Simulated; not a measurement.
# 2H-MoSe2 bilayer (2H stacking) in a perpendicular field

Wanted: the out-of-plane response of the 2H-MoSe2 bilayer (2H stacking). A positive field points along +c.

Main program and level: unnamed code; plane-wave DFT, PBE-D3(BJ), built-in PAW.

## Step 1: The starting structure

The cell holds 6 atoms: 4 Se and 2 Mo. Its edges and angles: a = 3.320 Å, b = 3.320 Å, c = 51.362 Å, α = 90.0°, β = 90.0°, γ = 120.0°. Regions: layer 1: 2H-MoSe2, 3 atoms (2 Se and 1 Mo); layer 2: 2H-MoSe2, 3 atoms (2 Se and 1 Mo). Vacuum lies along c.

## Step 2: Relaxation

The starting cell is a guess, so the in-plane lattice and the atoms are relaxed first, with the slab cut off from its images along the normal.

File input.yaml:

```yaml
crystal:
  lattice:
    - [3.32, 0.0, 0.0]
    - [-1.66, 2.8752043406, 0.0]
    - [0.0, 0.0, 51.362127347]
  atoms:
    - { symbol: Se, position: [0.3333333333, 0.6666666667, 0.4010737301] }
    - { symbol: Mo, position: [0.0, 0.0, 0.4354479262] }
    - { symbol: Se, position: [0.3333333333, 0.6666666667, 0.4698221222] }
    - { symbol: Se, position: [0.0, 0.0, 0.5301778778] }
    - { symbol: Mo, position: [0.3333333333, 0.6666666667, 0.5645520738] }
    - { symbol: Se, position: [0.0, 0.0, 0.5989262699] }
  periodic: [true, true, false]
kpoints:
  mp_grid: { grid: [12, 12, 1] }
hamiltonian:
  xc: pbe
  dispersion: d3bj
scf:
  occupations: { method: fermi_dirac, width: 0.05 }
  convergence: { dr2_threshold: 1.0e-09 }
relax:
  f_tol: 0.004
  max_steps: 90
  cell: {}
output:
  write_potential: true
  write_density: true
  volumetric_format: npy
```

Command:

```console
dft run input.yaml --threads 4 --pin off --max-ram 8192MiB --backend cpu --events-out ev --progress --plain --runs-dir out
```

Numbers of over 12 decimals in the logs are rounded to 6 here.

Output:

```text
Warning: relax.cell: scf.convergence.dr2_threshold = 1e-9 eV is looser than the 1.4759734435e-10 eV advised for a relaxation that steers and ends on the stress (1e-10 eV for each atom of the cell: 6, times the square of relax.cell.stress_2d_tol = 0.05 N/m over 20.2 Å (the atoms' height at the walk's start and 5 Å past either face), 2.480e-2 GPa, over a crystal's default 0.05). What an SCF threshold leaves in a stress goes as its square root, and in the free energy as the threshold itself, and one threshold admits the most on a small cell: [figures from the program's tests cut] Set scf.convergence.dr2_threshold to 1.4759734435e-10 eV or tighter. [rest of the remark cut]
Engine: dft, aarch64-unknown-linux-gnu
Pseudopotentials: kind: paw
Pseudopotential: Se, paw, valence charge 16, recommended cutoff 420 eV (normal), Se.paw
Pseudopotential: Mo, paw, valence charge 14, recommended cutoff 420 eV (normal), Mo.paw
Functional definition: PBE
  parameter kappa = 0.804
  parameter beta = 0.066725
  exchange = pbe_x(kappa = kappa, mu = beta*pi^2/3)
  correlation = pbe_c(beta = beta)
Crystal: 6 atoms, lattice volume = 490.286 Å³
Basis set: ecut = 420 eV, 9735 PW (Γ), exchange–correlation on 48×48×720 points (8 copies of the dense FFT grid, shifted against one another)
Bands: 56, of which v1, the nominal top of the filled ones, is band 46 counted from 1 (45 counted from 0)
Symmetry: 12 space group operations
Space group: P-3m1 (ITA 164), of the structure as read, at distance tolerance 7.9e-5 Å
k-points: 19 of 144
Non-local potential: Se, projectors of the file, l = 0: 2, l = 1: 2, l = 2: 3, l = 3: 1
Non-local potential: Mo, projectors of the file, l = 0: 3, l = 1: 2, l = 2: 2, l = 3: 1
PAW form: soft (Blöchl's): semilocal exchange-correlation on the pseudo side does not see the compensation charge
PAW one-centre angular grid: Se, 590 points (default); XC on 64 Gauss nodes
PAW one-centre angular grid: Mo, 590 points (default); XC on 64 Gauss nodes
Initial density: superposition of atomic densities (neutral atoms: chi_scale 0, normalization atom), corrected by the library's trained network
Initial wavefunctions: pseudopotential atomic-orbital guess
Functional: x = pbe(κ = 0.804, μ = 0.219515), c = pbe(β = 0.066725)
SCF iter   1: F=—  HF=-31794.479882 eV  |F-HF|=—  |Δ(HF+E_count)|=         —  Δρ=3.06e-3  dr2=1.97e-1  ethr=1.77e-3  ⟨swp⟩=14.8  Hψ=5964  notcnv=0
preconditioner: auto → Resta (q_TF=auto, 2.064 Å⁻¹)  ε∞=2.6  [insulator: Δε(μ)=1.038 eV  Ē_g=7.991 eV  σ=0.050 eV  W_gap=1.00  n_scr=32 (ndim 8)  ℏωp=10.1 eV  f_vac=0.732  D(μ)=0.00/eV (n_scr^D=0)  ε∞_Penn≈2.6  vacuum switching on, ρ_ref=4.6e-3 e/Å³]
SCF iter   2: F=—  HF=-31794.518258 eV  |F-HF|=—  |Δ(HF+E_count)|=   3.84e-2  Δρ=3.80e-3  dr2=6.00e-1  ethr=2.14e-4  ⟨swp⟩=4.2  Hψ=2378  notcnv=0  defer=38  recentre
SCF iter   3: F=—  HF=-31794.471592 eV  |F-HF|=—  |Δ(HF+E_count)|=   4.67e-2  Δρ=1.62e-3  dr2=1.53e-2  ethr=2.14e-4  ⟨swp⟩=3.0  Hψ=1593  notcnv=0  defer=38
SCF iter   4: F=—  HF=-31794.477189 eV  |F-HF|=—  |Δ(HF+E_count)|=   5.60e-3  Δρ=5.62e-4  dr2=6.49e-3  ethr=1.66e-5  ⟨swp⟩=3.1  Hψ=1690  notcnv=0  defer=38
SCF iter   5: F=—  HF=-31794.476880 eV  |F-HF|=—  |Δ(HF+E_count)|=   3.10e-4  Δρ=1.84e-4  dr2=4.36e-4  ethr=7.05e-6  ⟨swp⟩=2.7  Hψ=1304  notcnv=0  defer=38
SCF iter   6: F=—  HF=-31794.476830 eV  |F-HF|=—  |Δ(HF+E_count)|=   4.97e-5  Δρ=7.73e-5  dr2=2.40e-5  ethr=4.74e-7  ⟨swp⟩=3.0  Hψ=1589  notcnv=0  defer=38
SCF iter   7: F=—  HF=-31794.476823 eV  |F-HF|=—  |Δ(HF+E_count)|=   7.02e-6  Δρ=1.66e-5  dr2=1.39e-6  ethr=2.61e-8  ⟨swp⟩=3.2  Hψ=2255  notcnv=0  defer=38
SCF iter   8: F=—  HF=-31794.476688 eV  |F-HF|=—  |Δ(HF+E_count)|=   1.35e-4  Δρ=1.09e-5  dr2=5.41e-7  ethr=1.51e-9  ⟨swp⟩=3.7  Hψ=2393  notcnv=0  defer=38
SCF iter   9: F=—  HF=-31794.476688 eV  |F-HF|=—  |Δ(HF+E_count)|=   3.01e-8  Δρ=2.12e-6  dr2=2.84e-8  ethr=5.88e-10  ⟨swp⟩=2.9  Hψ=2020  notcnv=0  defer=38
SCF iter  10: F=—  HF=-31794.476688 eV  |F-HF|=—  |Δ(HF+E_count)|=   4.64e-8  Δρ=7.95e-7  dr2=4.33e-9  ethr=3.08e-11  ⟨swp⟩=3.1  Hψ=2159  notcnv=0  defer=38
SCF iter  11: F=-31794.476688 eV  HF=-31794.476688 eV  |F-HF|=4.77e-9  |Δ(HF+E_count)|=   1.84e-8  Δρ=1.45e-7  dr2=1.01e-10  ethr=1.09e-12  ⟨swp⟩=12.1  Hψ=7598  notcnv=0
SCF 1 converged in 11 iterations: F = -31794.476688 eV  dr2 = 1.01e-10
  greatest PAW one-centre occupation: 1.000 electrons in one spin orbital (limit 2), on the Se atom at site 3 (counted from 0), in its partial waves of l = 2
relax step   1: F+E_penalty+E_count = -31794.47668794 eV  Δ(F+E_penalty+E_count) = +0.000e0 eV  max|allowed force component| = 1.485e0 eV/Å  Δτ_max = 0.0000 Å  P = -8.831 N/m  Ω = 490.286 Å³  fix = [c, alpha, beta]  reactions: c -0.000 N/m  (11 SCF iters, accepted)
Crystal: 6 atoms, lattice volume = 482.410 Å³
Basis set: ecut = 420 eV, 9579 PW (Γ), exchange–correlation on 48×48×720 points (8 copies of the dense FFT grid, shifted against one another)
Initial density: handed on by an earlier stage of this run
Initial wavefunctions: those handed on with the density
iter 1 solved again at ethr=4.57e-4 eV; its pass at ethr=3.10e-3 eV (dr2=4.20e-1 eV) is discarded
SCF iter   1: F=—  HF=-31794.573532 eV  |F-HF|=—  |Δ(HF+E_count)|=         —  Δρ=7.34e-3  dr2=4.26e-1  ethr=4.57e-4  ⟨swp⟩=2.6  Hψ=6440  notcnv=0
preconditioner: auto → Resta (q_TF=auto, 2.070 Å⁻¹)  ε∞=2.4  [insulator: Δε(μ)=0.884 eV  Ē_g=8.659 eV  σ=0.050 eV  W_gap=1.00  n_scr=32 (ndim 8)  ℏωp=10.1 eV  f_vac=0.741  D(μ)=0.00/eV (n_scr^D=0)  ε∞_Penn≈2.4  vacuum switching on, ρ_ref=5.4e-3 e/Å³]
SCF iter   2: F=—  HF=-31794.563143 eV  |F-HF|=—  |Δ(HF+E_count)|=   1.04e-2  Δρ=5.84e-3  dr2=3.91e-1  ethr=4.57e-4  ⟨swp⟩=3.7  Hψ=1973  notcnv=0
SCF iter   3: F=—  HF=-31794.511516 eV  |F-HF|=—  |Δ(HF+E_count)|=   5.16e-2  Δρ=2.36e-3  dr2=2.42e-2  ethr=4.25e-4  ⟨swp⟩=3.0  Hψ=1831  notcnv=0  defer=38
SCF iter   4: F=—  HF=-31794.508235 eV  |F-HF|=—  |Δ(HF+E_count)|=   3.28e-3  Δρ=4.95e-4  dr2=1.07e-3  ethr=2.63e-5  ⟨swp⟩=3.5  Hψ=1856  notcnv=0  defer=38
SCF iter   5: F=—  HF=-31794.508450 eV  |F-HF|=—  |Δ(HF+E_count)|=   2.15e-4  Δρ=2.22e-4  dr2=1.95e-3  ethr=1.17e-6  ⟨swp⟩=4.3  Hψ=2118  notcnv=0  defer=38
SCF iter   6: F=—  HF=-31794.508299 eV  |F-HF|=—  |Δ(HF+E_count)|=   1.51e-4  Δρ=9.29e-5  dr2=8.61e-5  ethr=1.17e-6  ⟨swp⟩=2.5  Hψ=1369  notcnv=0  defer=38
SCF iter   7: F=—  HF=-31794.508267 eV  |F-HF|=—  |Δ(HF+E_count)|=   3.17e-5  Δρ=2.30e-5  dr2=3.63e-6  ethr=9.36e-8  ⟨swp⟩=3.5  Hψ=1721  notcnv=0  defer=38
[...]
SCF iter   6: F=—  HF=-31794.824790 eV  |F-HF|=—  |Δ(HF+E_count)|=   6.37e-5  Δρ=1.25e-4  dr2=5.60e-5  ethr=5.49e-7  ⟨swp⟩=3.5  Hψ=1995  notcnv=0  defer=25
SCF iter   7: F=—  HF=-31794.824806 eV  |F-HF|=—  |Δ(HF+E_count)|=   1.63e-5  Δρ=2.29e-5  dr2=3.23e-6  ethr=6.09e-8  ⟨swp⟩=3.1  Hψ=2118  notcnv=0  defer=25
SCF iter   8: F=—  HF=-31794.824674 eV  |F-HF|=—  |Δ(HF+E_count)|=   1.32e-4  Δρ=8.82e-6  dr2=7.52e-7  ethr=3.51e-9  ⟨swp⟩=3.1  Hψ=2103  notcnv=0  defer=25
SCF iter   9: F=—  HF=-31794.824674 eV  |F-HF|=—  |Δ(HF+E_count)|=   2.20e-7  Δρ=1.92e-6  dr2=2.50e-8  ethr=8.18e-10  ⟨swp⟩=3.0  Hψ=1657  notcnv=0  defer=25
SCF iter  10: F=—  HF=-31794.824675 eV  |F-HF|=—  |Δ(HF+E_count)|=   4.98e-8  Δρ=4.83e-7  dr2=1.43e-9  ethr=2.72e-11  ⟨swp⟩=3.3  Hψ=2225  notcnv=0  defer=25
SCF iter  11: F=-31794.824675 eV  HF=-31794.824675 eV  |F-HF|=2.91e-10  |Δ(HF+E_count)|=   3.55e-9  Δρ=1.31e-7  dr2=7.49e-11  ethr=1.09e-12  ⟨swp⟩=12.0  Hψ=7672  notcnv=0
SCF 3 converged in 11 iterations: F = -31794.824675 eV  dr2 = 7.49e-11
relax step   3: F+E_penalty+E_count = -31794.82467453 eV  Δ(F+E_penalty+E_count) = -3.165e-1 eV  max|allowed force component| = 2.019e-1 eV/Å  Δτ_max = 0.1920 Å  P = -0.765 N/m  Ω = 478.163 Å³  energy of the carried Pulay correction = +3.739e-4 eV  fix = [c, alpha, beta]  reactions: c -0.000 N/m  (11 SCF iters, accepted)
[...]
relax step   4: F+E_penalty+E_count = -31794.82489916 eV  Δ(F+E_penalty+E_count) = -2.246e-4 eV  max|allowed force component| = 8.407e-2 eV/Å  Δτ_max = 0.1104 Å  P = +0.126 N/m  Ω = 478.149 Å³  energy of the carried Pulay correction = +3.743e-4 eV  fix = [c, alpha, beta]  reactions: c +0.000 N/m  (11 SCF iters, accepted)
[...]
relax step   5: F+E_penalty+E_count = -31794.83053455 eV  Δ(F+E_penalty+E_count) = -5.635e-3 eV  max|allowed force component| = 5.117e-3 eV/Å  Δτ_max = 0.0542 Å  P = +0.047 N/m  Ω = 478.378 Å³  energy of the carried Pulay correction = +3.672e-4 eV  fix = [c, alpha, beta]  reactions: c +0.000 N/m  (10 SCF iters, accepted)
[...]
relax step   6: F+E_penalty+E_count = -31794.83066474 eV  Δ(F+E_penalty+E_count) = -1.302e-4 eV  max|allowed force component| = 2.103e-3 eV/Å  Δτ_max = 0.0091 Å  P = -0.025 N/m  Ω = 478.543 Å³  energy of the carried Pulay correction = +3.620e-4 eV  fix = [c, alpha, beta]  reactions: c -0.000 N/m  (9 SCF iters, accepted)
Initial wavefunctions: pseudopotential atomic-orbital guess (no wavefunctions were taken with the density)
iter 1 solved again at ethr=4.94e-7 eV; its pass at ethr=3.10e-3 eV (dr2=4.54e-4 eV) is discarded
SCF iter   1: F=—  HF=-31794.830414 eV  |F-HF|=—  |Δ(HF+E_count)|=         —  Δρ=1.62e-5  dr2=1.84e-7  ethr=4.94e-7  ⟨swp⟩=6.2  Hψ=10632  notcnv=0
eigensolver tolerance schedule: the retry pair's looser diagonalisation over-reported the residual by 2467.85 of it (diagonalisation noise at 0.65 of the residual, at the tolerance the schedule requests for it); recorded, not acted on — ethr = c·dr2/N_el stays at c = 1.0e-1
preconditioner: auto → Resta (q_TF=auto, 2.073 Å⁻¹)  ε∞=2.5  [insulator: Δε(μ)=1.117 eV  Ē_g=8.446 eV  σ=0.050 eV  W_gap=1.00  n_scr=32 (ndim 8)  ℏωp=10.2 eV  f_vac=0.740  D(μ)=0.00/eV (n_scr^D=0)  ε∞_Penn≈2.5  vacuum switching on, ρ_ref=5.2e-3 e/Å³]
SCF iter   2: F=—  HF=-31794.830268 eV  |F-HF|=—  |Δ(HF+E_count)|=   1.46e-4  Δρ=8.37e-6  dr2=4.99e-8  ethr=2.00e-10  ⟨swp⟩=5.7  Hψ=3659  notcnv=0
SCF iter   3: F=—  HF=-31794.830268 eV  |F-HF|=—  |Δ(HF+E_count)|=   4.54e-8  Δρ=2.32e-6  dr2=2.55e-8  ethr=5.42e-11  ⟨swp⟩=2.8  Hψ=2084  notcnv=0
SCF iter   4: F=—  HF=-31794.830268 eV  |F-HF|=—  |Δ(HF+E_count)|=   3.57e-9  Δρ=1.30e-6  dr2=2.93e-8  ethr=2.77e-11  ⟨swp⟩=3.0  Hψ=1708  notcnv=0
SCF iter   5: F=—  HF=-31794.830268 eV  |F-HF|=—  |Δ(HF+E_count)|=   1.72e-9  Δρ=6.31e-7  dr2=4.75e-9  ethr=2.77e-11  ⟨swp⟩=1.9  Hψ=1304  notcnv=0
SCF iter   6: F=-31794.830268 eV  HF=-31794.830268 eV  |F-HF|=4.73e-10  |Δ(HF+E_count)|=  3.27e-10  Δρ=1.97e-7  dr2=4.95e-10  ethr=1.09e-12  ⟨swp⟩=15.1  Hψ=8725  notcnv=0
SCF 7 converged in 6 iterations: F = -31794.830268 eV  dr2 = 4.95e-10
relax step   7: F+E_penalty+E_count = -31794.83026818 eV  Δ(F+E_penalty+E_count) = +3.966e-4 eV  max|allowed force component| = 2.054e-3 eV/Å  Δτ_max = 0.0000 Å  P = -0.022 N/m  Ω = 478.543 Å³  fix = [c, alpha, beta]  reactions: c -0.000 N/m  stress off target by 2.15e-2 N/m on what of the cell is left free  SCF on the basis re-selected at this cell (its energy is not comparable with the rows above)  (6 SCF iters)
basis re-selected at this cell: Δ(F+E_penalty+E_count) = +3.966e-4 eV, ΔP = +0.004 N/m vs the last step (what re-selecting the basis moved, of the pressure what is left beyond the Pulay correction that the steps carried, after the strain that the cell walked since its last selection, with what the two solves' SCF thresholds leave and, on support functions, any second-order correction that the steps lacked; it is no m [...]
SCF converged after 6 iterations
Free energy (F): -31794.830268 eV
Harris-Foulkes:  -31794.830268 eV  (|F-HF|=4.73e-10)
Internal energy: -31794.830267 eV  (E = F + TS)
E sigma→0 (E₀):  -31794.830268 eV
Entropy (-TS):   -0.000001 eV (-0.000 meV/atom)
Fermi energy:    -4.519752 eV
--- Per-component energies (eV) ---
  E_band       = -3222.803116
  E_kinetic    = 1359.793631
  E_local      = -734514.024433  (includes V_loc(G=0)·N_el)
  E_nonlocal   = -2095.839946
  E_hartree    = 366147.027100
  E_xc         = -786.052538
  E_vxc        = -853.813539  (∫ρ·V_xc dr)
  E_paw        = -14048.301716  (= ΣΔE_a)
  E_vpaw       = 587.020831  (= ΣTr[D̂ρ^β])
  E_aug_tail   = -0.002285  (compensation charges beyond the density's cutoff)
  E_ewald      = 352145.032005
  E_disp       = -2.462086  (pairwise vdW)
  E_smearing   = -0.000001  (= −TS)
  E_closure    = -0.000000  (closes the sum)
  Σ components = -31794.830268   (vs F -31794.830268, Δ=0.00e0)
--- Forces (eV/Å), atoms counted from 1 ---
  atom   1  Se     0.00000000     0.00000000    -0.00142457
  atom   2  Mo    -0.00000000    -0.00000000     0.00162271
  atom   3  Se     0.00000000     0.00000000    -0.00205423
  atom   4  Se    -0.00000000    -0.00000000     0.00205423
  atom   5  Mo     0.00000000     0.00000000    -0.00162271
  atom   6  Se     0.00000000    -0.00000000     0.00142457
  max |Σ_I F_I| component: 1.16e-18 eV/Å
--- 2D stress c σ (N/m, compression-positive) ---
       -0.021544      -0.000000      -0.000000
       -0.000000      -0.021544       0.000000
       -0.000000       0.000000      -0.000000
  P = ½ c Tr σ = -0.0215 N/m
--- Band table (eV; the first three rows and the last of 19) ---
  k-point 0: bands = [... 42 lower, -6.3736, -6.3736, -5.8025, -5.0353, -2.4053, -2.4053, -2.3476, -2.3476, ... 6 higher]
  k-point 1: bands = [... 42 lower, -6.3606, -6.1368, -5.7960, -5.1516, -2.6360, -2.6306, -2.5550, -2.4907, ... 6 higher]
  k-point 2: bands = [... 42 lower, -6.4908, -6.1477, -5.8773, -5.5787, -3.2716, -3.0671, -2.9435, -2.7281, ... 6 higher]
  k-point 18: bands = [... 42 lower, -7.4195, -7.4195, -5.3553, -5.2326, -3.7203, -3.7203, -3.0685, -2.4776, ... 6 higher]
  the weakly bound empty levels are not read free of the cell's end (no_gap_told)
--- Relaxed structure (6 steps of the walk, 6 accepted, 1 SCFs on fresh bases) ---
  F+E_penalty+E_count = -31794.83026818 eV   max|allowed force component| = 2.054e-3 eV/Å   (the final SCF, on the basis selected at the relaxed cell)
  cell:  # Å, volume = 478.5432 Å³
    - [3.279999, 0, 0]
    - [-1.640000, 2.840563, 0]
    - [0, 0, 51.362127347]
  atoms:
    - { symbol: Se, position: [0.333333, 0.666667, 0.405351] }
    - { symbol: Mo, position: [1.068803785565756e-17, -5.088522196306341e-17, 0.437956] }
    - { symbol: Se, position: [0.333333, 0.666667, 0.470558] }
    - { symbol: Se, position: [8.83041098579576e-18, -5.088522196306339e-17, 0.529442] }
    - { symbol: Mo, position: [0.333333, 0.666667, 0.562044] }
    - { symbol: Se, position: [6.803015425176085e-18, -5.088522196306339e-17, 0.594649] }
```

It took 1.8 min on 4 threads of Arm Neoverse N1, shared host; peak memory 1.2 GiB; 7.2 min of CPU time.

Step by step:

| step | energy less that of the first step (eV) | largest force component (eV/Å) | volume (Å³) |
| --- | --- | --- | --- |
| 1 | 0.0000 | 1.4845 | 490.29 |
| 2 | -0.0315 | 1.7500 | 482.41 |
| 3 | -0.3480 | 0.2019 | 478.16 |
| 4 | -0.3482 | 0.0841 | 478.15 |
| 5 | -0.3538 | 0.0051 | 478.38 |
| 6 | -0.3540 | 0.0021 | 478.54 |
| 7* | -0.3536 | 0.0021 | 478.54 |

Relaxation steps marked * repeat the geometry before them on a plane-wave basis chosen anew for their cell, so energy and pressure can jump there.

The run keeps the 12 symmetry operations that it works with, so distortions that break them were not tested.

| cell as run | before | after | change |
| --- | --- | --- | --- |
| a (Å) | 3.320 | 3.280 | -1.2 % |
| b (Å) | 3.320 | 3.280 | -1.2 % |

The atoms that moved most (Å, along periodic axes as changes of fractional coordinates times the final cell, across vacuum about the mean position):

| atom | dx | dy | dz | length |
| --- | --- | --- | --- | --- |
| Se1 | 0.000 | 0.000 | 0.220 | 0.220 |
| Se6 | 0.000 | 0.000 | -0.220 | 0.220 |
| Mo2 | 0.000 | 0.000 | 0.129 | 0.129 |
| Mo5 | 0.000 | 0.000 | -0.129 | 0.129 |
| Se4 | 0.000 | 0.000 | -0.038 | 0.038 |
| Se3 | 0.000 | 0.000 | 0.038 | 0.038 |

Final coordinates:

```cif
data_structure
_symmetry_space_group_name_H-M 'P 1'
_symmetry_Int_Tables_number 1
_cell_length_a 3.2800
_cell_length_b 3.2800
_cell_length_c 51.3621
_cell_angle_alpha 90.000
_cell_angle_beta 90.000
_cell_angle_gamma 120.000
_cell_volume 478.54
loop_
_atom_site_label
_atom_site_type_symbol
_atom_site_fract_x
_atom_site_fract_y
_atom_site_fract_z
_atom_site_occupancy
Se1 Se 0.33333 0.66667 0.40535 1
Mo2 Mo 0.00000 0.00000 0.43796 1
Se3 Se 0.33333 0.66667 0.47056 1
Se4 Se 0.00000 0.00000 0.52944 1
Mo5 Mo 0.33333 0.66667 0.56204 1
Se6 Se 0.00000 0.00000 0.59465 1
```

The lattice constant a goes from 3.320 to 3.280 Å.

(Part 1 of 3 ends here.)

[Logs are printed without paths, hosts, clocks, repeated set-up lines and the standing remarks that a program may print on its own settings, such as how far it seeks lower states.]

[Hosts, paths, dates, database ids (printed as entryN), source tags and the programs' standing remarks are cut or masked in the printed files.]

[Maps of the electrostatic potential energy from the program leave out the sawtooth potential of an applied field or a dipole correction, so their vacuum need not be flat; planar profiles and work functions include it.]
